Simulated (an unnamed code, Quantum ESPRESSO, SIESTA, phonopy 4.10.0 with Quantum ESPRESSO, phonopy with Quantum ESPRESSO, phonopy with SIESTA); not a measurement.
# K3Ti (Pm-3m): zone-centre modes from displaced atoms

Wanted: relaxed cell and Γ modes of K3Ti (Pm-3m), from more than one program.

Method: DFT PBEsol, plane waves, GBRV ultrasoft pseudopotentials (first level), in Quantum ESPRESSO 7.5.

The structure was built from a prototype and need not be the compound's stable phase.

### Step 1. The starting structure

The structure is cubic, space group Pm-3m (No. 221). The conventional cell has a = 6.075 Å, b = 6.075 Å, c = 6.075 Å, α = 90.00°, β = 90.00°, γ = 90.00°. Nearest to Ti lie 12 K at 4.30 Å. Nearest to K lie 8 K at 4.30 Å and 4 Ti at 4.30 Å. Farther neighbours are not listed.

### Step 2. A probe with smearing

A cheap run with smearing and empty bands tells whether the crystal has a gap, which sets the smearing width and the k meshes later on.

This step: DFT PBEsol, scalar-relativistic, plane waves, PAW; PAW set soft_1 (unnamed code).

Contents of input.yaml:

```yaml
crystal:
  lattice:
    - [6.07462359, 0.0, 0.0]
    - [0.0, 6.07462359, 0.0]
    - [0.0, 0.0, 6.07462359]
  atoms:
    - { symbol: Ti, position: [0.0, 0.0, 0.0] }
    - { symbol: K, position: [0.0, 0.5, 0.5] }
    - { symbol: K, position: [0.5, 0.0, 0.5] }
    - { symbol: K, position: [0.5, 0.5, 0.0] }
kpoints:
  mp_grid: { grid: [4, 4, 4] }
hamiltonian:
  xc: pbesol
  pseudopotentials: { kind: paw, paw: { folder: soft_1 }, xc_functional: pbe }
scf:
  occupations: { method: gaussian, width: 0.1 }
output:
  forces: true
  stress: true
  eigenvalues: true
```

On the command line:

```
$ dft run input.yaml --threads 4 --pin off --max-ram 9216MiB --backend cpu --events-out ev --progress --plain --runs-dir out
```

Numbers of over 12 decimals in the logs are rounded to 6 here.

Output:

```text
Engine: dft, x86_64-unknown-linux-gnu
Pseudopotentials: kind: paw
Pseudopotential: Ti, paw, valence charge 12, recommended cutoff 420 eV (normal), soft_1/Ti.paw
Pseudopotential: K, paw, valence charge 9, recommended cutoff 420 eV (normal), soft_1/K.paw
Functional definition: PBEsol
  exchange = pbesol_x
  correlation = pbesol_c
Crystal: 4 atoms, lattice volume = 224.160 Å³
Basis set: ecut = 420 eV, 4385 PW (Γ), exchange–correlation on 90×90×90 points (8 copies of the dense FFT grid, shifted against one another)
Bands: 24, of which v1, the nominal top of the filled ones, is band 20 counted from 1 (19 counted from 0)
Symmetry: 48 space group operations
Space group: Pm-3m (ITA 221), of the structure as read, at distance tolerance 6.1e-5 Å
k-points: 10 of 64
Non-local potential: Ti, projectors of the file, l = 0: 3, l = 1: 2, l = 2: 3, l = 3: 1
Non-local potential: K, projectors of the file, l = 0: 3, l = 1: 2, l = 2: 2
[...]
Σ components = -7017.387817   (vs F -7017.387817, Δ=0.00e0)
--- Forces (eV/Å), atoms counted from 1 ---
  atom   1  Ti     0.00000000    -0.00000000    -0.00000000
  atom   2  K      0.00000000    -0.00000000    -0.00000000
  atom   3  K      0.00000000    -0.00000000     0.00000000
  atom   4  K     -0.00000000    -0.00000000     0.00000000
  max |Σ_I F_I| component: 3.08e-29 eV/Å
--- Stress (GPa, compression-positive) ---
       -0.998179       0.000000      -0.000000
        0.000000      -0.998179       0.000000
        0.000000       0.000000      -0.998179
  P = ⅓ Tr σ = -0.9982 GPa (-9.982 kbar)
--- Band table (eV; the first three rows and the last of 10) ---
  k-point 0: bands = [... 16 lower, -0.1610, 2.4002, 2.4002, 2.6770, 2.6770, 2.6770, 3.0542, 4.0929, ... 4 higher]
  k-point 1: bands = [... 16 lower, 0.1090, 2.1594, 2.4563, 2.6675, 2.6675, 2.6914, 2.7561, 3.8494, ... 4 higher]
  k-point 2: bands = [... 16 lower, 0.6247, 1.3830, 2.5127, 2.6581, 2.6581, 2.7060, 2.7777, 4.0248, ... 4 higher]
  k-point 9: bands = [... 16 lower, 1.4935, 2.3473, 2.3473, 2.3473, 2.8149, 2.8149, 3.1136, 3.1136, ... 4 higher]
[key lines of the parts left out:]
SCF converged after 10 iterations
Free energy (F): -7017.387817 eV
Fermi energy:    2.560716 eV
```

Run time: 2 s. Hardware: 4 threads of Intel Xeon at 2.70GHz, shared host; peak memory 0.54 GiB.

Numbers from this step:

```yaml
pressure: -0.9982 GPa
volume_per_atom: 56.04 Å³
gap_on_the_k_mesh: 0 eV
```

No gap opens on this mesh, so smearing is kept; the start stands at -1.00 GPa.

### Step 3. Relaxing the cell, Quantum ESPRESSO PBEsol

A level has its own equilibrium cell, which is sought here; levels that aren't relaxed below take the first one's cell. Plane waves with GBRV ultrasoft potentials: the basis doesn't move with the atoms and converges with the cutoff.

This step: DFT PBEsol, plane waves, GBRV ultrasoft pseudopotentials (Quantum ESPRESSO 7.5).

Contents of relax.py:

```python
import os
import numpy as np
from ase.io import read, write
from ase.calculators.espresso import Espresso, EspressoProfile
from ase.constraints import FixSymmetry
from ase.optimize import BFGS
from ase.filters import FrechetCellFilter

def calculator(label):
    return Espresso(profile=EspressoProfile(command='mpirun -n 4 pw.x -nk 4', pseudo_dir=os.path.abspath('pseudo')), directory=label,
                    pseudopotentials={'Ti': 'Ti.upf', 'K': 'K.upf'}, kpts=(8, 8, 8),
                    input_data=dict(ecutwfc=54.0, ecutrho=324.0, occupations='smearing', smearing='fd', degauss=0.00735, conv_thr=1e-10,
                                    mixing_beta=0.7, electron_maxstep=200, tprnfor=True, tstress=True, disk_io='none'))

atoms = read('POSCAR')
atoms.set_constraint(FixSymmetry(atoms, symprec=1e-3))
atoms.calc = calculator('relax')
opt = BFGS(FrechetCellFilter(atoms), trajectory='relax.traj')
if not opt.run(fmax=0.002, steps=80):
    raise RuntimeError('relaxation not converged')
print('cell', atoms.cell.cellpar().round(4), 'volume per atom', round(atoms.get_volume() / len(atoms), 4))
```

Contents of POSCAR:

```
Ti K 
 1.0000000000000000
     6.0746235899999999    0.0000000000000000    0.0000000000000000
     0.0000000000000000    6.0746235899999999    0.0000000000000000
     0.0000000000000000    0.0000000000000000    6.0746235899999999
 Ti  K  
   1   3
Direct
  0.0000000000000000  0.0000000000000000  0.0000000000000000
  0.0000000000000000  0.5000000000000000  0.5000000000000000
  0.5000000000000000  0.0000000000000000  0.5000000000000000
  0.5000000000000000  0.5000000000000000  0.0000000000000000
```

On the command line:

```
$ python relax.py
```

Output:

```text
[clock times left out]
Step          Energy          fmax
BFGS:    0    -3940.054720        0.307332
BFGS:    1    -3940.058693        0.302527
BFGS:    2    -3940.159522        0.027191
BFGS:    3    -3940.159963        0.004567
BFGS:    4    -3940.160018        0.000305
cell [ 5.7477  5.7477  5.7477 90.     90.     90.    ] volume per atom 47.4696
```

Step by step:

| step | energy less that of the first step (eV) | volume (Å³) |
| --- | --- | --- |
| 1 | 0.0000 | 224.16 |
| 2 | -0.0040 | 223.42 |
| 3 | -0.1048 | 192.30 |
| 4 | -0.1052 | 189.47 |
| 5 | -0.1053 | 189.88 |

```csv
"conventional cell, symmetrised",before,after,change
a (Å),6.075,5.748,-5.4 %
b (Å),6.075,5.748,-5.4 %
c (Å),6.075,5.748,-5.4 %
volume (Å³/atom),56.04,47.47,-15.3 %
```

Final coordinates:

```
Ti K
1.0
     5.74767    0.00000    0.00000
     0.00000    5.74767    0.00000
     0.00000    0.00000    5.74767
Ti K
1 3
Direct
  0.00000 0.00000 0.00000
  0.00000 0.50000 0.50000
  0.50000 0.00000 0.50000
  0.50000 0.50000 0.00000
```

Numbers from this step:

```yaml
volume_per_atom: 47.47 Å³
```

The cutoff is raised for this step, since the stress converges more slowly than the forces and a low one would shrink the cell.

### Step 4. Forces on displaced atoms, Quantum ESPRESSO PBEsol (own cell)

At the zone centre all cells move alike, so single atoms of the unit cell are moved, by 0.02 Å along the few directions that symmetry leaves unlike.

Contents of forces.py:

```python
import os
import numpy as np
from ase.io import read, write
from ase.calculators.espresso import Espresso, EspressoProfile
from glob import glob

def calculator(label):
    return Espresso(profile=EspressoProfile(command='mpirun -n 4 pw.x -nk 4', pseudo_dir=os.path.abspath('pseudo')), directory=label,
                    pseudopotentials={'Ti': 'Ti.upf', 'K': 'K.upf'}, kpts=(8, 8, 8),
                    input_data=dict(ecutwfc=40.0, ecutrho=240.0, occupations='smearing', smearing='fd', degauss=0.00735, conv_thr=1e-10,
                                    mixing_beta=0.7, electron_maxstep=200, tprnfor=True, tstress=False, disk_io='none'))

forces = []
for name in sorted(glob('POSCAR-*')):
    atoms = read(name, format='vasp')
    atoms.calc = calculator(name.replace('POSCAR', 'disp'))
    forces.append(atoms.get_forces())
    print(name, 'energy', round(atoms.get_potential_energy(), 6), 'eV  largest force', round(float(abs(forces[-1]).max()), 5), 'eV/A', flush=True)
np.save('forces.npy', np.array(forces))
```

Contents of POSCAR:

```
Ti K 
 1.0000000000000000
     5.7476707999999963    0.0000000000000000    0.0000000000000000
     0.0000000000000000    5.7476707999999963    0.0000000000000000
     0.0000000000000000    0.0000000000000000    5.7476707999999963
 Ti  K  
   1   3
Direct
  0.0000000000000000  0.0000000000000000  0.0000000000000000
  0.0000000000000000  0.5000000000000000  0.5000000000000000
  0.5000000000000000  0.0000000000000000  0.5000000000000000
  0.5000000000000000  0.5000000000000000  0.0000000000000000
```

Contents of displace.py:

```python
import phonopy
from phonopy.interface.calculator import read_crystal_structure, write_supercells_with_displacements

cell, info = read_crystal_structure('POSCAR', interface_mode='vasp')
ph = phonopy.Phonopy(cell, supercell_matrix=[1, 1, 1], primitive_matrix='P')
ph.generate_displacements(distance=0.02)
write_supercells_with_displacements('vasp', ph.supercell, ph.supercells_with_displacements)
ph.save('phonopy_disp.yaml')
print(len(ph.supercells_with_displacements), 'displaced supercells of', len(ph.supercell), 'atoms')
```

On the command line:

```
$ python displace.py
$ python forces.py
```

Output:

```text
POSCAR-001 energy -3940.069846 eV  largest force 0.01795 eV/A
POSCAR-002 energy -3940.069826 eV  largest force 0.01605 eV/A
```

The largest force components lie between 0.016 and 0.018 eV/Å. The forces are taken at 40 Ry, well under the cutoff of the relaxation, so they carry a larger basis error.

### Step 5. Force constants by phonopy, Quantum ESPRESSO PBEsol (own cell)

Forces over shifts give the constants, symmetry fills in the rest, and the drift of the forces is removed so that the acoustic modes vanish at Γ.

Contents of phonons.py:

```python
import numpy as np
import phonopy

ph = phonopy.load('phonopy_disp.yaml', produce_fc=False, is_nac=False)
f = np.load('forces.npy')
ph.forces = f - f.mean(axis=1, keepdims=True)
ph.produce_force_constants()
ph.symmetrize_force_constants()
ph.run_qpoints([[0, 0, 0]])
print('THz', np.round(ph.qpoints.frequencies[0], 3))
ph.set_irreps([0, 0, 0], degeneracy_tolerance=0.05)
ph.show_irreps()
```

On the command line:

```
$ python phonons.py
```

Output:

```text
THz [-0.    -0.     0.     2.129  2.129  2.129  2.395  2.395  2.395  3.456
  3.456  3.456]

-------------------------------
  Irreducible representations
-------------------------------
q-point: [0. 0. 0.]
Point group: m-3m
Point group at q-point: m-3m

Original rotation matrices:

     1         2         3         4         5         6
 --------  --------  --------  --------  --------  --------
  1  0  0  -1  0  0   0 -1  0   0  1  0  -1  0  0   1  0  0
  0  1  0   0 -1  0   1  0  0  -1  0  0   0 -1  0   0  1  0
  0  0  1   0  0 -1   0  0  1   0  0 -1   0  0  1   0  0 -1

     7         8         9        10        11        12
 --------  --------  --------  --------  --------  --------
  0  1  0   0 -1  0   1  0  0  -1  0  0   0 -1  0   0  1  0
 -1  0  0   1  0  0   0 -1  0   0  1  0  -1  0  0   1  0  0
  0  0  1   0  0 -1   0  0 -1   0  0  1   0  0 -1   0  0  1

    13        14        15        16        17        18
 --------  --------  --------  --------  --------  --------
 -1  0  0   1  0  0   0  1  0   0 -1  0   0  0  1   0  0 -1
  0  1  0   0 -1  0   1  0  0  -1  0  0   1  0  0  -1  0  0
  0  0 -1   0  0  1   0  0 -1   0  0  1   0  1  0   0 -1  0

    19        20        21        22        23        24
 --------  --------  --------  --------  --------  --------
  0  0  1   0  0 -1   0  0  1   0  0 -1   0  0  1   0  0 -1
  0 -1  0   0  1  0  -1  0  0   1  0  0   0  1  0   0 -1  0
  1  0  0  -1  0  0   0 -1  0   0  1  0  -1  0  0   1  0  0

    25        26        27        28        29        30
 --------  --------  --------  --------  --------  --------
  0  0 -1   0  0  1   0  0 -1   0  0  1   0  0 -1   0  0  1
  1  0  0  -1  0  0   0 -1  0   0  1  0  -1  0  0   1  0  0
  0 -1  0   0  1  0  -1  0  0   1  0  0   0  1  0   0 -1  0

    31        32        33        34        35        36
 --------  --------  --------  --------  --------  --------
  0  0 -1   0  0  1   0  1  0   0 -1  0   1  0  0  -1  0  0
[...]
37        38        39        40        41        42
 --------  --------  --------  --------  --------  --------
[...]
43        44        45        46        47        48
 --------  --------  --------  --------  --------  --------
[...]
Transformation matrix:

 1.000  0.000  0.000
 0.000  1.000  0.000
 0.000  0.000  1.000

Rotation matrices after transformation matrix:

     E         i        C4        S4       C4^2       sgh
 --------  --------  --------  --------  --------  --------
[...]
C4        S4       C4^2       sgh       C2        sgd
 --------  --------  --------  --------  --------  --------
[...]
C4^2       sgh       C2        sgd       C3        S6
 --------  --------  --------  --------  --------  --------
[...]
C2        sgd       C3        S6        C4        S4
 --------  --------  --------  --------  --------  --------
[...]
C3        S6        C2        sgd       C3        S6
 --------  --------  --------  --------  --------  --------
[...]
C4        S4        C3        S6        C4        S4
 --------  --------  --------  --------  --------  --------
[...]
0  1  0   0 -1  0   0  0  1   0  0 -1   0  0  1   0  0 -1
  1  0  0  -1  0  0   1  0  0  -1  0  0   0 -1  0   0  1  0

    C3        S6        C2        sgd       C3        S6
 --------  --------  --------  --------  --------  --------
  0 -1  0   0  1  0  -1  0  0   1  0  0   0 -1  0   0  1  0
  0  0  1   0  0 -1   0  0  1   0  0 -1   0  0 -1   0  0  1
 -1  0  0   1  0  0   0  1  0   0 -1  0   1  0  0  -1  0  0

    C2        sgd       C3        S6        C4        S4
 --------  --------  --------  --------  --------  --------
 -1  0  0   1  0  0   0  1  0   0 -1  0   1  0  0  -1  0  0
  0  0 -1   0  0  1   0  0 -1   0  0  1   0  0 -1   0  0  1
  0 -1  0   0  1  0  -1  0  0   1  0  0   0  1  0   0 -1  0

Character table:

  1 (   0.000): T1u
    ( 3,   0.0) ( 3, 180.0) ( 1,   0.0) ( 1, 180.0) ( 1, 180.0) ( 1,   0.0)
    ( 1,   0.0) ( 1, 180.0) ( 1, 180.0) ( 1,   0.0) ( 1, 180.0) ( 1,   0.0)
    ( 1, 180.0) ( 1,   0.0) ( 1, 180.0) ( 1,   0.0) ( 0,   0.0) ( 0,   0.0)
    ( 1, 180.0) ( 1,   0.0) ( 0,   0.0) ( 0,   0.0) ( 1,   0.0) ( 1, 180.0)
    ( 0,   0.0) ( 0,   0.0) ( 1, 180.0) ( 1,   0.0) ( 0,   0.0) ( 0,   0.0)
    ( 1,   0.0) ( 1, 180.0) ( 0,   0.0) ( 0,   0.0) ( 1,   0.0) ( 1, 180.0)
    ( 0,   0.0) ( 0,   0.0) ( 1, 180.0) ( 1,   0.0) ( 0,   0.0) ( 0,   0.0)
    ( 1, 180.0) ( 1,   0.0) ( 0,   0.0) ( 0,   0.0) ( 1,   0.0) ( 1, 180.0)

  4 (   2.129): T2u
    ( 3,   0.0) ( 3, 180.0) ( 1, 180.0) ( 1,   0.0) ( 1, 180.0) ( 1,   0.0)
    ( 1, 180.0) ( 1,   0.0) ( 1, 180.0) ( 1,   0.0) ( 1,   0.0) ( 1, 180.0)
    ( 1, 180.0) ( 1,   0.0) ( 1,   0.0) ( 1, 180.0) ( 0,   0.0) ( 0,   0.0)
    ( 1,   0.0) ( 1, 180.0) ( 0,   0.0) ( 0,   0.0) ( 1, 180.0) ( 1,   0.0)
    ( 0,   0.0) ( 0,   0.0) ( 1,   0.0) ( 1, 180.0) ( 0,   0.0) ( 0,   0.0)
    ( 1, 180.0) ( 1,   0.0) ( 0,   0.0) ( 0,   0.0) ( 1, 180.0) ( 1,   0.0)
    ( 0,   0.0) ( 0,   0.0) ( 1,   0.0) ( 1, 180.0) ( 0,   0.0) ( 0,   0.0)
    ( 1,   0.0) ( 1, 180.0) ( 0,   0.0) ( 0,   0.0) ( 1, 180.0) ( 1,   0.0)

  7 (   2.395): T1u
[...]
10 (   3.456): T1u
    ( 3,   0.0) ( 3, 180.0) ( 1,   0.0) ( 1, 180.0) ( 1, 180.0) ( 1,   0.0)
    ( 1,   0.0) ( 1, 180.0) ( 1, 180.0) ( 1,   0.0) ( 1, 180.0) ( 1,   0.0)
    ( 1, 180.0) ( 1,   0.0) ( 1, 180.0) ( 1,   0.0) ( 0,   0.0) ( 0,   0.0)
    ( 1, 180.0) ( 1,   0.0) ( 0,   0.0) ( 0,   0.0) ( 1,   0.0) ( 1, 180.0)
    ( 0,   0.0) ( 0,   0.0) ( 1, 180.0) ( 1,   0.0) ( 0,   0.0) ( 0,   0.0)
    ( 1,   0.0) ( 1, 180.0) ( 0,   0.0) ( 0,   0.0) ( 1,   0.0) ( 1, 180.0)
    ( 0,   0.0) ( 0,   0.0) ( 1, 180.0) ( 1,   0.0) ( 0,   0.0) ( 0,   0.0)
    ( 1, 180.0) ( 1,   0.0) ( 0,   0.0) ( 0,   0.0) ( 1,   0.0) ( 1, 180.0)
```

Worked out from the results:

```
highest optical zone-centre mode (no LO-TO term) : 115.3 cm⁻¹
lowest optical zone-centre mode                  : 71.01 cm⁻¹
```

No LO-TO term; unit eigenvectors of the mass-weighted matrix. Modes at Γ, with each element's share of the kinetic energy:

| mode | frequency (cm⁻¹) | symmetry | Ti % | K % |
| --- | --- | --- | --- | --- |
| 1 | 0.0 | T1u | 29 | 71 |
| 2 | 0.0 | T1u | 29 | 71 |
| 3 | 0.0 | T1u | 29 | 71 |
| 4 | 71.0 | T2u | 0 | 100 |
| 5 | 71.0 | T2u | 0 | 100 |
| 6 | 71.0 | T2u | 0 | 100 |
| 7 | 79.9 | T1u | 63 | 37 |
| 8 | 79.9 | T1u | 63 | 37 |
| 9 | 79.9 | T1u | 63 | 37 |
| 10 | 115.3 | T1u | 8 | 92 |
| 11 | 115.3 | T1u | 8 | 92 |
| 12 | 115.3 | T1u | 8 | 92 |

Displacements in mode 6 (71.0 cm⁻¹), the largest set to 1:
```
Ti1  0.00  0.00  0.00
K2   0.00 -1.00 -0.04
K3   0.02  0.00  0.04
K4  -0.02  1.00  0.00
```

Displacements in mode 9 (79.9 cm⁻¹), the largest set to 1:
```
Ti1  0.00  0.18  1.00
K2   0.00 -0.04 -0.21
K3   0.00 -0.14 -0.21
K4   0.00 -0.04 -0.80
```

The lowest optical mode at Γ lies at 71 cm⁻¹.

### Step 6. Forces on displaced atoms, SIESTA PBEsol DZP

Strictly confined atomic orbitals (DZP) keep the basis small; forces then carry an error of the basis and a ripple from the real-space grid.

This step: DFT PBEsol, numerical atomic orbitals (DZP), PseudoDojo norm-conserving pseudopotentials converted to PSML (SIESTA 5.4.2).

Contents of forces.py:

```python
import os
import numpy as np
from ase.io import read, write
from ase.units import Rydberg
from ase.calculators.siesta import Siesta
from ase.calculators.siesta.parameters import Species
from glob import glob

def calculator(label):
    return Siesta(label='siesta', directory=label, command='mpirun -n 4 siesta < PREFIX.fdf > PREFIX.out', xc='PBEsol', basis_set='DZP',
                  energy_shift=0.01 * Rydberg, mesh_cutoff=800 * Rydberg, spin='non-polarized', pseudo_path=os.path.abspath('pseudo'), symlink_pseudos=True,
                  species=[Species(symbol=e, basis_set='DZP', pseudopotential=e + '.psml') for e in ['Ti', 'K']],
                  fdf_arguments={'kgrid.MonkhorstPack': ['8 0 0 0.0', '0 8 0 0.0', '0 0 8 0.0'], 'SCF.DM.Tolerance': 1e-6, 'MaxSCFIterations': 200, 'SCF.MustConverge': True,
                                 'ElectronicTemperature': '0.1 eV', 'SCF.Mixer.Weight': 0.2, 'SCF.Mixer.History': 8, 'Diag.ParallelOverK': True,
                                 'Grid.CellSampling': ['0.5 0.5 0.0', '0.5 0.0 0.5', '0.0 0.5 0.5']})

forces = []
for name in sorted(glob('POSCAR-*')):
    atoms = read(name, format='vasp')
    atoms.calc = calculator(name.replace('POSCAR', 'disp'))
    forces.append(atoms.get_forces())
    print(name, 'energy', round(atoms.get_potential_energy(), 6), 'eV  largest force', round(float(abs(forces[-1]).max()), 5), 'eV/A', flush=True)
np.save('forces.npy', np.array(forces))
```

POSCAR is that of step 4.

displace.py is that of step 4.

On the command line:

```
$ python displace.py
$ python forces.py
```

Output:

```text
POSCAR-001 energy -4054.490025 eV  largest force 0.02319 eV/A
POSCAR-002 energy -4054.490057 eV  largest force 0.01539 eV/A
```

Worked out from the results:

```
net force left over, by displaced cell : 1.00e-4, 1.00e-5 eV/Å
```

The largest force components lie between 0.015 and 0.023 eV/Å.

(Continued in part 2 of 2.)

[Host names and launcher messages were left out of these logs when they were recorded.]

[Logs are printed without paths, hosts, clocks, repeated set-up lines and the standing remarks that a program may print on its own settings, such as how far it seeks lower states.]

[Hosts, paths, dates, database ids (printed as entryN), source tags and the programs' standing remarks are cut or masked in the printed files.]
